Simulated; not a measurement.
# Simulated STM of 1T-SrCl2, 2 layers, AA, part 3 of 3

Wanted: filled- and empty-state images of 1T-SrCl2, 2 layers, AA.

Plane-wave DFT, LDA, built-in PAW (the session's first sound run).

So far. Step 2 (Relaxation): The lattice constant a goes from 4.008 to 4.314 Å. Step 3 (Images and spectra): Over the biases and setpoints the corrugation runs from 0.031 to 1.1 Å.

## (4) The same run with other settings

Level of this step: plane-wave DFT, LDA, built-in PAW; Tersoff-Hamann images.

A run with a changed input: it repeats the earlier run that gave the images with kpoints.mp_grid.grid from [18, 18, 1] to [5, 5, 1]; its output block differs too.

The input, input.yaml:

```yaml
crystal:
  lattice:
    - [4.31416383, 0.0, 0.0]
    - [-2.157081915, 3.7361754728, 0.0]
    - [0.0, 0.0, 25.1382441833]
  atoms:
    - { symbol: Cl, position: [0.6666666667, 0.3333333333, 0.3381302186] }
    - { symbol: Sr, position: [0.0, 0.0, 0.3925029019] }
    - { symbol: Cl, position: [0.3333333333, 0.6666666667, 0.4469827938] }
    - { symbol: Cl, position: [0.6666666667, 0.3333333333, 0.5530172062] }
    - { symbol: Sr, position: [0.0, 0.0, 0.6074970981] }
    - { symbol: Cl, position: [0.3333333333, 0.6666666667, 0.6618697814] }
kpoints:
  mp_grid: { grid: [5, 5, 1] }
hamiltonian:
  xc: lda
scf:
  occupations: { method: fermi_dirac, width: 0.05 }
  convergence: { dr2_threshold: 1.0e-09 }
  n_extra_bands: 13
efield:
  axis: 3
  dipole_correction: true
  ramp_position: 0.97
  ramp_width: 0.06
output:
  band_densities: [{ e_range: [-2.0, 0] }, { e_range: [0, 2.0] }]
  write_potential: true
  write_density: true
  volumetric_format: npy
```

On the command line:

```sh
$ dft run input.yaml --threads 2 --pin off --max-ram 3072MiB --backend cpu --events-out ev --progress --plain --runs-dir out
```

Numbers of over 12 decimals in the logs are rounded to 6 here.

Log:

```text
[...]
Crystal: 6 atoms, lattice volume = 405.190 Å³
Basis set: ecut = 420 eV, 7915 PW (Γ)
Bands: 37, of which v1, the nominal top of the filled ones, is band 24 counted from 1 (23 counted from 0)
Symmetry: 6 space group operations
k-points: 5 of 25 (time reversal used)
[...]
SCF iter   1: F=—  HF=-11079.436229 eV  |F-HF|=—  |Δ(HF+E_count)|=         —  Δρ=3.89e-3  dr2=6.74e-2  ethr=1.77e-3  p=0.000 e·Å  D=4.62e-14 V/Å  ΔV_dip=-0.00 eV  dr2_dipole=3.32e-9  V_vac-E_F(+/−)=5.24/5.24 eV  ⟨swp⟩=15.2  Hψ=1461  notcnv=0  defer=4
[...]
SCF iter   8: F=-11079.416977 eV  HF=-11079.416977 eV  |F-HF|=4.18e-11  |Δ(HF+E_count)|=   3.74e-9  Δρ=2.77e-7  dr2=2.68e-10  ethr=2.08e-12  p=0.000 e·Å  D=4.84e-8 V/Å  ΔV_dip=-0.00 eV  dr2_dipole=9.28e-14  V_vac-E_F(+/−)=5.25/5.25 eV  ⟨swp⟩=11.8  Hψ=878  notcnv=0
SCF 1 converged in 8 iterations: F = -11079.416977 eV  dr2 = 2.68e-10
[...]
SCF converged after 8 iterations
Free energy (F): -11079.416977 eV
[...]
Internal energy: -11079.416977 eV  (E = F + TS)
E sigma→0 (E₀):  -11079.416977 eV
Fermi energy:    -0.904019 eV
Dipole field:    D = -0.000000 V/Å  (p = -0.000001 e·Å, saw-weighted, corrected)
Work function:   Φ+ = 5.2542 eV   Φ− = 5.2542 eV
[...]
--- Band table (eV; the first three rows and the last of 5) ---
  k-point 0: bands = [... 20 lower, -4.0233, -3.9030, -3.9030, -3.6292, 1.7282, 2.3728, 2.8927, 2.8927, ... 9 higher]
  k-point 1: bands = [... 20 lower, -4.1714, -4.0072, -3.8529, -3.6375, 2.2570, 2.5645, 2.8085, 3.0868, ... 9 higher]
  k-point 2: bands = [... 20 lower, -4.1836, -4.1325, -4.0362, -3.7710, 1.9492, 2.3840, 3.4776, 3.8298, ... 9 higher]
  k-point 4: bands = [... 20 lower, -4.2896, -4.0915, -4.0097, -3.9325, 2.3663, 2.8360, 3.2402, 3.5988, ... 9 higher]
--- Band densities, each state counted as filled ---
  window                                       electrons  max residual (eV)  cut levels
  e_range: [-2, 0]                              0.000000                  -           0
  e_range: [0, 2]                               0.000000                  -           0
```

Run time: 1.6 s. Hardware: 2 threads of AMD EPYC 9R45, shared host; peak memory 0.56 GiB.

| quantity | this run | earlier run | difference |
| --- | --- | --- | --- |
| ionisation energy, upper face (eV) | 7.979 | 7.953 | 0.026 |
| electron affinity, upper face (eV) | 2.622 | 2.622 | -4.2e-5 |
| gap on the k-mesh (eV) | 5.357 | 5.331 | 0.026 |

What moves beyond 0.01 in its unit (for the dipole 0.5 % and 5e-5 e·Å): gap on the k-mesh (+0.0261 eV) and ionisation energy, upper face (+0.026 eV).

The change shows in the results, which are not taken further.

## (5) The same run with other settings

Another changed input: it repeats the earlier run that gave the images with efield.ramp_width from 0.06 to 0.04, efield.dipole_correction from true to false and efield.amplitude to 0.1; its output block differs too.

Edit input.yaml of step 4 so:

```diff
@@ -13,3 +13,3 @@
 kpoints:
-  mp_grid: { grid: [5, 5, 1] }
+  mp_grid: { grid: [18, 18, 1] }
 hamiltonian:
@@ -22,5 +22,6 @@
   axis: 3
-  dipole_correction: true
+  dipole_correction: false
   ramp_position: 0.97
-  ramp_width: 0.06
+  ramp_width: 0.04
+  amplitude: 0.1
 output:
```

Log:

```text
[...]
Crystal: 6 atoms, lattice volume = 405.190 Å³
Basis set: ecut = 420 eV, 7915 PW (Γ)
Bands: 37, of which v1, the nominal top of the filled ones, is band 24 counted from 1 (23 counted from 0)
Symmetry: 6 space group operations
k-points: 37 of 324 (time reversal used)
[...]
SCF iter   1: F=—  HF=-11079.446591 eV  |F-HF|=—  |Δ(HF+E_count)|=         —  Δρ=3.95e-3  dr2=8.14e-2  ethr=1.77e-3  p=0.000 e·Å  V_vac-E_F(+/−)=6.29/3.97 eV  ⟨swp⟩=13.9  Hψ=10980  notcnv=0  defer=39
[...]
SCF iter   8: F=-11079.421334 eV  HF=-11079.421334 eV  |F-HF|=2.07e-10  |Δ(HF+E_count)|=   1.05e-8  Δρ=4.37e-7  dr2=8.20e-10  ethr=2.08e-12  p=0.084 e·Å  V_vac-E_F(+/−)=6.27/4.02 eV  ⟨swp⟩=17.0  Hψ=7914  notcnv=0
the search or the solves at the SCF's close seem to have found levels that the self-consistency loop had missed (the run counts 1). By its estimate they hold under 1e-12 electrons; where the run keeps them, the occupations were computed again with them
SCF 1 converged in 8 iterations: F = -11079.421334 eV  dr2 = 8.20e-10
[...]
SCF converged after 8 iterations
Free energy (F): -11079.421334 eV
[...]
Internal energy: -11079.421334 eV  (E = F + TS)
E sigma→0 (E₀):  -11079.421334 eV
Fermi energy:    -0.838119 eV
Dipole field:    D = 0.037670 V/Å  (p = 0.084351 e·Å, saw-weighted)
Work function:   not extracted (applied field tilts the vacuum); planar V_es + V_field profile in the machine report
[...]
--- Band table (eV; the first three rows and the last of 37) ---
  k-point 0: bands = [... 20 lower, -4.0858, -3.7851, -3.7851, -3.5754, 1.7092, 2.4144, 2.8407, 2.8407, ... 9 higher]
  k-point 1: bands = [... 20 lower, -4.0979, -3.8203, -3.7954, -3.5628, 1.7829, 2.4655, 2.7911, 2.8820, ... 9 higher]
  k-point 2: bands = [... 20 lower, -4.1320, -3.8781, -3.8251, -3.5461, 1.9796, 2.5847, 2.6932, 2.9657, ... 9 higher]
  k-point 36: bands = [... 20 lower, -4.2028, -3.9765, -3.9739, -3.9571, 2.6656, 3.1957, 3.2429, 3.4277, ... 9 higher]
--- Band densities, each state counted as filled ---
  window                                       electrons  max residual (eV)  cut levels
  e_range: [-2, 0]                              0.000000                  -           0
  e_range: [0, 2]                               0.000000                  -           0
```

Wall time 11 s (2 threads); peak memory 0.95 GiB.

| quantity | this run | earlier run | difference |
| --- | --- | --- | --- |
| dipole along the normal (e·Å) | 0.08435 | -4.02e-7 | 0.084 |
| gap on the k-mesh (eV) | 5.254 | 5.331 | -0.077 |

The applied field differs between the two, so the dipoles differ in any case.

With the dipole correction off, the periodic images add a field of their own to the typed one.

Besides the dipole, what moves beyond 0.01 in its unit (for the dipole 0.5 % and 5e-5 e·Å): gap on the k-mesh (-0.0771 eV).

These numbers are not those of the isolated slab.

## (6) Results

```
ionisation energy, upper face                                         : 7.95 eV
filled states, sample bias -2.8 V, setpoint the mean density at 2.5 Å : corrugation 1.1 Å, highest over Cl
filled states, sample bias -2.8 V, setpoint the mean density at 4 Å   : corrugation 0.33 Å, highest over Cl
empty states, sample bias +2.8 V, setpoint the mean density at 2.5 Å  : corrugation 0.21 Å, highest over Sr
empty states, sample bias +2.8 V, setpoint the mean density at 4 Å    : corrugation 0.031 Å, highest over Sr
```

In words: The bright spots lie over Cl in the filled states and over Sr in the empty states, with corrugations from 0.031 to 1.1 Å. Filled states show Cl and empty states show Sr: the contrast follows the local density of states, not the height of the atoms alone. Between 3 and 5 Å the density falls as exp(−2κz) with κ from 0.79 to 1.46 Å⁻¹, so the current drops by a factor of 4.9 to 19 per ångström. Biases count from the Fermi level of the run, which lies in the gap, so windows that don't reach a band edge give no image. The Tersoff-Hamann model takes an s-wave tip and leaves out forces between tip and sample. Images nearer than 3 Å are at the edge of what it can describe. Spin-orbit coupling is left out.

[Logs are printed without paths, hosts, clocks, repeated set-up lines and the standing remarks that a program may print on its own settings, such as how far it seeks lower states.]

[Hosts, paths, dates, database ids (printed as entryN), source tags and the programs' standing remarks are cut or masked in the printed files.]
